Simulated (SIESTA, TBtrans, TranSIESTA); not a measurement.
**Al(111) with the stacking steps - - - -: electron transport**

A study of how the conductance of Al(111) with the stacking steps - - - - changes with the level of theory. The current runs along the third cell vector; the first and last atoms are layers of the leads.

Main program and level: SIESTA 5.4.2, TranSIESTA 5.4.2 and TBtrans 5.4.2; PBE, numerical atomic orbitals (DZP), PseudoDojo norm-conserving files converted to PSML; other levels are named step by step, in the first sound run; inputs show where later runs differ.

## Step 1: Starting point

The cell holds 17 atoms: 17 Al. Cell: a = 2.857 Å, b = 2.857 Å, c = 39.652 Å, α = 90.0°, β = 90.0°, γ = 60.0°. Regions: left electrode layer, 3 atoms (3 Al); scattering region, 11 atoms (11 Al); right electrode layer, 3 atoms (3 Al). The structure's axis is c.

As a file:

```
Al
1.0
     2.85671    0.00000    0.00000
     1.42836    2.47398    0.00000
     0.00000    0.00000   39.65242
Al
17
Direct
  0.00000 0.00000 0.02941
  0.33333 0.33333 0.08824
  0.66667 0.66667 0.14706
  0.00000 0.00000 0.20588
  0.33333 0.33333 0.26471
  0.66667 0.66667 0.32353
  0.33333 0.33333 0.38235
  0.00000 0.00000 0.44118
  0.66667 0.66667 0.50000
  0.33333 0.33333 0.55882
  0.66667 0.66667 0.61765
  0.00000 0.00000 0.67647
  0.33333 0.33333 0.73529
  0.66667 0.66667 0.79412
  0.00000 0.00000 0.85294
  0.33333 0.33333 0.91176
  0.66667 0.66667 0.97059
```

## Step 2: One principal layer of the lead

First the electrode alone: a periodic run of one principal layer, saved for the self-energies. Its Fermi level is the reference for all that follows.

Contents of ELEC.fdf:

```
SystemLabel ELEC
NumberOfAtoms 3
NumberOfSpecies 1
%block ChemicalSpeciesLabel
  1 13 Al
%endblock ChemicalSpeciesLabel
LatticeConstant 1.0 Ang
%block LatticeVectors
  2.856711 0.000000 0.000000
  1.428356 2.473985 0.000000
  0.000000 0.000000 6.997485
%endblock LatticeVectors
AtomicCoordinatesFormat Ang
%block AtomicCoordinatesAndAtomicSpecies
  0.000000 0.000000 1.166248 1
  1.428356 0.824662 3.498743 1
  2.856711 1.649323 5.831238 1
%endblock AtomicCoordinatesAndAtomicSpecies
XC.Functional GGA
XC.Authors PBE
PAO.BasisSize DZP
PAO.EnergyShift 0.01 Ry
PAO.SplitNorm 0.15
Mesh.Cutoff 250 Ry
ElectronicTemperature 300 K
Spin non-polarized
MaxSCFIterations 200
SCF.MustConverge true
SCF.DM.Tolerance 0.0001
SCF.H.Tolerance 0.001 eV
SCF.Mixer.Method Pulay
SCF.Mixer.Weight 0.05
SCF.Mixer.History 10
WriteMullikenPop 1
%block kgrid.MonkhorstPack
  10 0 0 0.0
  0 10 0 0.0
  0 0 14 0.0
%endblock kgrid.MonkhorstPack
Diag.ParallelOverK true
TS.HS.Save true
TS.DE.Save true
```

Command:

```
$ OMP_NUM_THREADS=1 mpirun -n 4 siesta ELEC.fdf > dzp.lead.out
```

Log:

```text
[set-up: chosen lines alone; mixer, timer, moment and ruler lines and repeats of a warning are left out throughout]
                           *  WELCOME TO SIESTA  *
reinit: Reading from file ELEC.fdf
reinit: System Label: ELEC
%block PAO.Basis                 # Define Basis set
# WARNING: This information might be incomplete!
Al                    2                    # Species label, number of l-shells
 n=3   0   2                         # n, l, Nzeta
   6.130      4.449
   1.000      1.000
 n=3   1   2 P   1                   # n, l, Nzeta, Polarization, NzetaPol
   7.969      5.883
   1.000      1.000
%endblock PAO.Basis
siesta: System type = bulk
initatomlists: Number of atoms, orbitals, and projectors:      3    39    54
redata: Spin configuration                          = none
redata: Mesh Cutoff                                 =   250.0000 Ry
redata: Max. number of SCF Iter                     =      200
Total number of electrons:     9.000000
siesta: k-grid: Number of k-points = 760
Attempting to read DM from file... Failed...
InitMesh: MESH = 24 x 24 x 72 = 41472
InitMesh: Mesh cutoff (required, used) =   250.000   260.094 Ry
[...]
iscf     Eharris(eV)        E_KS(eV)     FreeEng(eV)     dDmax    Ef(eV) dHmax(eV)
   scf:    1     -180.318969     -188.918706     -188.922115  1.649283 -4.521810  0.068800
   scf:    2     -188.919394     -188.919050     -188.922473  0.001821 -4.523601  0.065170
   scf:    3     -188.924782     -188.921995     -188.925636  0.031038 -4.556494  0.000703
   scf:    4     -188.922000     -188.921998     -188.925637  0.000237 -4.556341  0.000386
   scf:    5     -188.921997     -188.921998     -188.925637  0.000096 -4.556572  0.000046
SCF Convergence by DM+H criterion
max |DM_out - DM_in|         :     0.0000958311
max |H_out - H_in|      (eV) :     0.0000460933
SCF cycle converged after 5 iterations
[...]
siesta: E_KS(eV) =             -188.9220
[...]
Max    0.000001    constrained
[...]
siesta: Final energy (eV):
siesta:  Band Struct. =     -82.033677
siesta:       Kinetic =      69.323179
siesta:       Hartree =       0.282152
siesta:         Edftu =       0.000000
siesta:       Eso     =       0.000000
siesta:    Ext. field =       0.000000
siesta:         Exch. =     -75.419854
siesta:         Corr. =     -12.986042
siesta:     Bulk bias =       0.000000
siesta:   Exch.-corr. =     -88.405896
siesta:  Ion-electron =     -63.379743
siesta:       Ion-ion =    -106.741689
siesta:       Ekinion =       0.000000
siesta: D3 dispersion =       0.000000
siesta:         Total =    -188.921998
siesta:         Fermi =      -4.556572
[...]
WARNING: BASIS_ENTHALPY and BASIS_HARRIS_ENTHALPY files are deprecated. They will be removed in future releases.
[...]
Mulliken Atomic Populations:
Atom #   charge [q] valence [e]  Species
     1     0.000000    3.000000  Al
     2    -0.000000    3.000000  Al
     3    -0.000000    3.000000  Al
--------------------
 Total    -0.000000
[...]
Job completed
Job completed
```

Elapsed: 10 s, on 4 MPI ranks of Arm Neoverse V1, shared host; peak memory 0.67 GiB.

This step gave:

| Quantity | Value |
| --- | --- |
| free energy | -188.9256 eV |
| Fermi energy | -4.557 eV |
| orbitals | 39 |
| largest coupling past the next principal layer | 1.08e-7 eV |

SIESTA lists orbital radii in bohr. The longest on the lead's atoms, 7.97 bohr, is 4.22 Å, so two such orbitals overlap up to 8.43 Å; the nearest atoms of layers two apart are 9.47 Å apart. The projectors of the pseudopotentials let the Hamiltonian reach a little farther than the overlap.

The open system couples each principal layer to its neighbours alone. The stored Hamiltonian's elements past the next layer are 1.1e-7 eV at most, small enough to leave out.

## Step 3: Self-consistent junction, 0 V, case PBE, DZP

This step: PBE, numerical atomic orbitals (DZP), PseudoDojo norm-conserving files converted to PSML; open system by non-equilibrium Green functions (TranSIESTA 5.4.2).

The scattering region is made self-consistent with the leads attached; the density comes from a contour in the complex plane, and the charge is free to flow in or out.

Contents of DEV.fdf:

```
SystemLabel DEV
NumberOfAtoms 17
NumberOfSpecies 1
%block ChemicalSpeciesLabel
  1 13 Al
%endblock ChemicalSpeciesLabel
LatticeConstant 1.0 Ang
%block LatticeVectors
  2.856711 0.000000 0.000000
  1.428356 2.473985 0.000000
  0.000000 0.000000 39.652416
%endblock LatticeVectors
AtomicCoordinatesFormat Ang
%block AtomicCoordinatesAndAtomicSpecies
  0.000000 0.000000 1.166248 1
  1.428356 0.824662 3.498743 1
  2.856711 1.649323 5.831238 1
  0.000000 0.000000 8.163733 1
  1.428356 0.824662 10.496228 1
  2.856711 1.649323 12.828723 1
  1.428356 0.824662 15.161218 1
  0.000000 0.000000 17.493713 1
  2.856711 1.649323 19.826208 1
  1.428356 0.824662 22.158703 1
  2.856711 1.649323 24.491198 1
  0.000000 0.000000 26.823694 1
  1.428356 0.824662 29.156189 1
  2.856711 1.649323 31.488684 1
  0.000000 0.000000 33.821179 1
  1.428356 0.824662 36.153674 1
  2.856711 1.649323 38.486169 1
%endblock AtomicCoordinatesAndAtomicSpecies
XC.Functional GGA
XC.Authors PBE
PAO.BasisSize DZP
PAO.EnergyShift 0.01 Ry
PAO.SplitNorm 0.15
Mesh.Cutoff 250 Ry
ElectronicTemperature 300 K
Spin non-polarized
MaxSCFIterations 200
SCF.MustConverge true
SCF.DM.Tolerance 0.002
SCF.H.Tolerance 0.03 eV
TS.SCF.DM.Tolerance 0.0001
TS.SCF.H.Tolerance 2.205e-04 Ry
SCF.Mixer.Method Pulay
SCF.Mixer.Weight 0.05
SCF.Mixer.History 10
WriteMullikenPop 1
%block kgrid.MonkhorstPack
  10 0 0 0.0
  0 10 0 0.0
  0 0 2 0.0
%endblock kgrid.MonkhorstPack
%block TS.Elecs
  Left
  Right
%endblock TS.Elecs
%block TS.Elec.Left
  HS ELEC.TSHS
  DM-init bulk
  chemical-potential Left
  semi-inf-direction -A3
  electrode-position 1
  bulk true
  Eta 0.0001 eV
  Out-of-core true
  tbt.Out-of-core false
%endblock TS.Elec.Left
%block TS.Elec.Right
  HS ELEC.TSHS
  DM-init bulk
  chemical-potential Right
  semi-inf-direction +A3
  electrode-position end -1
  bulk true
  Eta 0.0001 eV
  Out-of-core true
  tbt.Out-of-core false
%endblock TS.Elec.Right
%block TS.ChemPots
  Left
  Right
%endblock TS.ChemPots
%block TS.ChemPot.Left
  mu V/2
  contour.eq
    begin
      C-Left
      T-Left
    end
%endblock TS.ChemPot.Left
%block TS.Contour.C-Left
  part circle
  from -30.0 eV + V/2 to -10 kT + V/2
  points 25
  method g-legendre
%endblock TS.Contour.C-Left
%block TS.Contour.T-Left
  part tail
  from prev to inf
  points 10
  method g-fermi
%endblock TS.Contour.T-Left
%block TS.ChemPot.Right
  mu -V/2
  contour.eq
    begin
      C-Right
      T-Right
    end
%endblock TS.ChemPot.Right
%block TS.Contour.C-Right
  part circle
  from -30.0 eV - V/2 to -10 kT - V/2
  points 25
  method g-legendre
%endblock TS.Contour.C-Right
%block TS.Contour.T-Right
  part tail
  from prev to inf
  points 10
  method g-fermi
%endblock TS.Contour.T-Right
TS.Elecs.Neglect.Principal true
TS.Contours.Eq.Pole 2.5 eV
%block TS.Contours.nEq
  neq
%endblock TS.Contours.nEq
%block TS.Contour.nEq.neq
  part line
  from -|V|/2 - 5 kT to |V|/2 + 5 kT
  delta 0.02 eV
  method mid-rule
%endblock TS.Contour.nEq.neq
Diag.ParallelOverK true
SaveElectrostaticPotential true
DM.UseSaveDM true
SolutionMethod transiesta
TS.Voltage 0 eV
TS.SCF.dQ.Converge false
TS.Contours.nEq.Eta 0.005 eV
```

Command:

```
$ OMP_NUM_THREADS=1 mpirun -n 4 siesta DEV.fdf > dzp.scf0.out
```

Log:

```text
[set-up: chosen lines alone; mixer, timer, moment and ruler lines and repeats of a warning are left out throughout]
                           *  WELCOME TO SIESTA  *
reinit: Reading from file DEV.fdf
reinit: System Label: DEV
# WARNING: This information might be incomplete!
siesta: System type = bulk
initatomlists: Number of atoms, orbitals, and projectors:     17   221   306
redata: Spin configuration                          = none
redata: Mesh Cutoff                                 =   250.0000 Ry
redata: Max. number of SCF Iter                     =      200
Total number of electrons:    51.000000
siesta: k-grid: Number of k-points = 116
Electrode: Left has very few k-points in the semi-infinite direction, at least 20 is recommended.
ts: Voltage                                         =    0.0000 Volts
ts: Electronic temperature                          =  300.000000 K
ts: Solution method                                 =    BTD
ts:           >> Electrodes <<
ts: >> Left
ts:   Semi-infinite direction for electrode         = negative wrt. E3
ts:   Chemical shift                                =    0.000000 eV
ts:   Electronic temperature                        =  300.000000 K
ts:   Bulk H, S in electrode region                 =    T
ts: >> Right
ts:   Semi-infinite direction for electrode         = positive wrt. E3
ts:   Chemical shift                                =    0.000000 eV
ts:   Electronic temperature                        =  300.000000 K
ts:   Bulk H, S in electrode region                 =    T
ts:            >> Residual contour <<
ts:    Number of poles                              =   16
ts:          >> Equilibrium contour <<
 Left principal cell is extending out with 384 elements:
    Atom 3 connects with atom 1
    Orbital 37 connects with orbital 11
    Hamiltonian value: |H(37,6368)|@R=2 =  0.108E-06 eV
    Overlap          :  S(37,6368)|@R=2 =   0.00
 Right principal cell is extending out with 384 elements:
    Atom 1 connects with atom 3
    Orbital 11 connects with orbital 37
    Hamiltonian value: |H(11,9826)|@R=-2 =  0.108E-06 eV
    Overlap          :  S(11,9826)|@R=-2 =   0.00
Attempting to read DM, EDM from TSDE file... Failed...
Attempting to read DM from file... Failed...
transiesta: Initialization run using siesta
InitMesh: MESH = 24 x 24 x 384 = 221184
InitMesh: Mesh cutoff (required, used) =   250.000   259.194 Ry
[...]
iscf     Eharris(eV)        E_KS(eV)     FreeEng(eV)     dDmax    Ef(eV) dHmax(eV)
   scf:    1    -1019.716617    -1069.840713    -1069.858749  1.651578 -4.547812 15.367377
   scf:    2     -889.664444    -1014.254123    -1014.271204  0.024674 -4.232288146.625278
   scf:    3    -1075.514386    -1070.402107    -1070.422443  0.024099 -4.528061  7.257525
   scf:    4    -1070.557633    -1070.511967    -1070.531949  0.001597 -4.534933  2.871617
   scf:    5    -1070.520172    -1070.516147    -1070.536137  0.002404 -4.556473  2.662301
   scf:    6    -1070.553247    -1070.536427    -1070.556322  0.012320 -4.673239  1.687430
   scf:    7    -1070.530769    -1070.536403    -1070.556263  0.002653 -4.697104  1.969152
   scf:    8    -1070.549774    -1070.545653    -1070.565452  0.015202 -4.850122  0.748565
   scf:    9    -1070.523876    -1070.542582    -1070.562078  0.001584 -4.848584  1.173472
   scf:   10    -1070.549994    -1070.547129    -1070.566732  0.000760 -4.841868  0.545867
   scf:   11    -1070.547560    -1070.547350    -1070.566961  0.000088 -4.840794  0.494512
   scf:   12    -1070.547998    -1070.548321    -1070.568017  0.000372 -4.840520  0.044640
   scf:   13    -1070.548365    -1070.548362    -1070.568054  0.000132 -4.839924  0.001764
SCF Convergence by DM+H criterion
max |DM_out - DM_in|         :     0.0001319456
max |H_out - H_in|      (eV) :     0.0017637447
SCF cycle converged after 13 iterations
[...]
*  WELCOME TO TRANSIESTA  *
[...]
transiesta: Initializing bulk DM in electrodes.
[...]
transiesta: Charge distribution, target =     51.00000
Total charge                  [Q]  :     50.99834
Device                        [D]  :     32.03133
Left                          [E1] :     8.03303
Left                 / device [C1] :     0.96860
Right                         [E2] :     8.03303
Right                / device [C2] :     0.96537
Other                         [O]  :      0.96697
Excess charge                [dQ]  : -1.66229E-03
ts-q:         D        E1        C1        E2        C2         dQ
ts-q:    32.060     8.033     0.982     8.033     1.023  0.973E-01
[...]
iscf     Eharris(eV)        E_KS(eV)     FreeEng(eV)     dDmax    Ef(eV) dHmax(eV)
ts-scf:    1    -1264.265456    -1263.683632    -1263.683632  0.022304 -4.839924  5.241018
ts-q:   195.348     8.033     1.205     8.033  -324.193 -0.162E+03
ts-scf:    2  2639102.156666   976659.858495   976659.858495386.819456 -4.839924**********
ts-q:    32.091     8.033     1.102     8.033     0.862  0.886E-01
ts-scf:    3    -5597.145435    -1260.872599    -1260.872599386.790588 -4.839924 16.986058
ts-q:    32.145     8.033     1.025     8.033     0.946  0.149E+00
ts-scf:    4    -1265.071759    -1264.094186    -1264.094186  0.045551 -4.839924  3.643841
ts-q:    32.058     8.033     0.933     8.033     0.915 -0.611E-01
ts-scf:    5    -1259.149909    -1261.726523    -1261.726523  0.037629 -4.839924  6.050534
[... further lines left out ...]
ts-q:    32.022     8.033     0.974     8.033     0.968 -0.211E-02
ts-scf:   16    -1262.902947    -1262.905467    -1262.905467  0.000062 -4.839924  0.145177
ts-q:    32.023     8.033     0.975     8.033     0.969 -0.918E-03
ts-scf:   17    -1262.933355    -1262.919289    -1262.919289  0.000239 -4.839924  0.090395
ts-q:    32.024     8.033     0.975     8.033     0.969 -0.101E-04
ts-scf:   18    -1262.941135    -1262.930110    -1262.930110  0.000198 -4.839924  0.062274
ts-q:    32.024     8.033     0.975     8.033     0.969  0.521E-03
ts-scf:   19    -1262.942676    -1262.936328    -1262.936328  0.000092 -4.839924  0.051730
ts-q:    32.024     8.033     0.975     8.033     0.969  0.592E-03
ts-scf:   20    -1262.938146    -1262.937228    -1262.937228  0.000047 -4.839924  0.045528
ts-q:    32.024     8.033     0.975     8.033     0.969  0.566E-03
ts-scf:   21    -1262.936974    -1262.937110    -1262.937110  0.000289 -4.839924  0.014216
ts-q:    32.024     8.033     0.975     8.033     0.969  0.989E-03
ts-scf:   22    -1262.946738    -1262.941870    -1262.941870  0.000286 -4.839924  0.025583
ts-q:    32.024     8.033     0.975     8.033     0.969  0.611E-03
ts-scf:   23    -1262.932457    -1262.937214    -1262.937214  0.000107 -4.839924  0.022242
ts-q:    32.024     8.033     0.975     8.033     0.969  0.515E-03
ts-scf:   24    -1262.934051    -1262.935647    -1262.935647  0.000153 -4.839924  0.005086
ts-q:    32.024     8.033     0.975     8.033     0.969  0.488E-03
ts-scf:   25    -1262.934900    -1262.935277    -1262.935277  0.000037 -4.839924  0.006356
ts-q:    32.024     8.033     0.975     8.033     0.969  0.606E-03
ts-scf:   26    -1262.937995    -1262.936621    -1262.936621  0.000043 -4.839924  0.003282
ts-q:    32.024     8.033     0.975     8.033     0.969  0.601E-03
ts-scf:   27    -1262.936531    -1262.936577    -1262.936577  0.000020 -4.839924  0.002651
SCF Convergence by DM+H criterion
max |DM_out - DM_in|         :     0.0000197533
max |H_out - H_in|      (eV) :     0.0026506708
     Q(TS) - Q(dev)          :     0.0006012770
SCF cycle converged after 27 iterations
[...]
siesta: E_KS(eV) =            -1070.5198
[...]
Max    0.228297    constrained
[...]
Max    0.062503    constrained
[...]
transiesta: Charge distribution, target =     51.00000
Total charge                  [Q]  :     51.00060
Device                        [D]  :     32.02400
Left                          [E1] :     8.03303
Left                 / device [C1] :     0.97473
Right                         [E2] :     8.03303
Right                / device [C2] :     0.96884
Other                         [O]  :      0.96697
Excess charge                [dQ]  :  6.01277E-04
[...]
siesta: Final energy (eV):
siesta:  Band Struct. =    -477.619029
siesta:       Kinetic =     392.814948
siesta:       Hartree =     -11.206384
siesta:         Edftu =       0.000000
siesta:       Eso     =       0.000000
siesta:    Ext. field =       0.000000
siesta:         Exch. =    -427.391360
siesta:         Corr. =     -73.590648
siesta:     Bulk bias =       0.000000
siesta:   Exch.-corr. =    -500.982009
siesta:  Ion-electron =    -346.283236
siesta:       Ion-ion =    -604.863155
siesta:       Ekinion =       0.000000
siesta: D3 dispersion =       0.000000
siesta:         Total =   -1070.519837
ts:         E-dN  =       0.000000
ts:     Band Stru =    -318.885413
ts:       Kinetic =     259.940237
ts:      Ion-elec =    -405.825265
ts:         Total =   -1262.936577
siesta:         Fermi =      -4.839924
siesta: Atomic forces (eV/Ang):
siesta:      1    0.000000    0.000000   -0.000463
siesta:      2   -0.000001   -0.000000   -0.006113
siesta:      3    0.000000   -0.000001   -0.228297
siesta:      4    0.000000    0.000001    0.062503
siesta:      5   -0.000001   -0.000000   -0.048924
siesta:      6    0.000002    0.000002   -0.001021
siesta:      7   -0.000001   -0.000000    0.042586
siesta:      8    0.000000   -0.000000   -0.000001
siesta:      9    0.000000    0.000001   -0.044110
siesta:     10   -0.000002   -0.000002    0.000141
siesta:     11    0.000001    0.000001    0.047965
siesta:     12    0.000000   -0.000000   -0.049728
siesta:     13   -0.000001   -0.000001    0.009226
siesta:     14    0.000001    0.000001   -0.004992
siesta:     15    0.000000   -0.000001    0.213547
siesta:     16   -0.000001   -0.000000    0.007207
siesta:     17    0.000000    0.000001    0.000442
siesta: ----------------------------------------
siesta:    Tot    0.000000    0.000000   -0.000033
[...]
WARNING: BASIS_ENTHALPY and BASIS_HARRIS_ENTHALPY files are deprecated. They will be removed in future releases.
[...]
Mulliken Atomic Populations:
Atom #   charge [q] valence [e]  Species
     1     0.000006    2.999994  Al
     2     0.000108    2.999892  Al
     3    -0.003992    3.003992  Al
     4     0.014002    2.985998  Al
     5     0.002937    2.997063  Al
     6    -0.026578    3.026578  Al
     7     0.001874    2.998126  Al
     8     0.022829    2.977171  Al
     9     0.001850    2.998150  Al
    10    -0.026344    3.026344  Al
    11     0.002681    2.997319  Al
    12     0.011666    2.988334  Al
    13    -0.001268    3.001268  Al
    14     0.000565    2.999435  Al
    15    -0.001088    3.001088  Al
    16     0.000151    2.999849  Al
    17     0.000001    2.999999  Al
--------------------
 Total    -0.000601
[...]
Job completed
Job completed
```

The job ended after 3.1 min (4 MPI ranks; peak memory 1.1 GiB).

This step gave:

```
orbitals                         : 221
excess charge of the open region : 6.01e-4 e
```

The open region is not held to a fixed charge; it ends 6.0e-4 electron over neutrality, which is small.

[end of part 1 of 3]

[Logs are printed without paths, hosts, clocks, repeated set-up lines and the standing remarks that a program may print on its own settings, such as how far it seeks lower states.]

[Hosts, paths, dates, database ids (printed as entryN), source tags and the programs' standing remarks are cut or masked in the printed files.]

[The hand estimate by Mott's formula is printed only where it lies within 25 % of the full integral.]
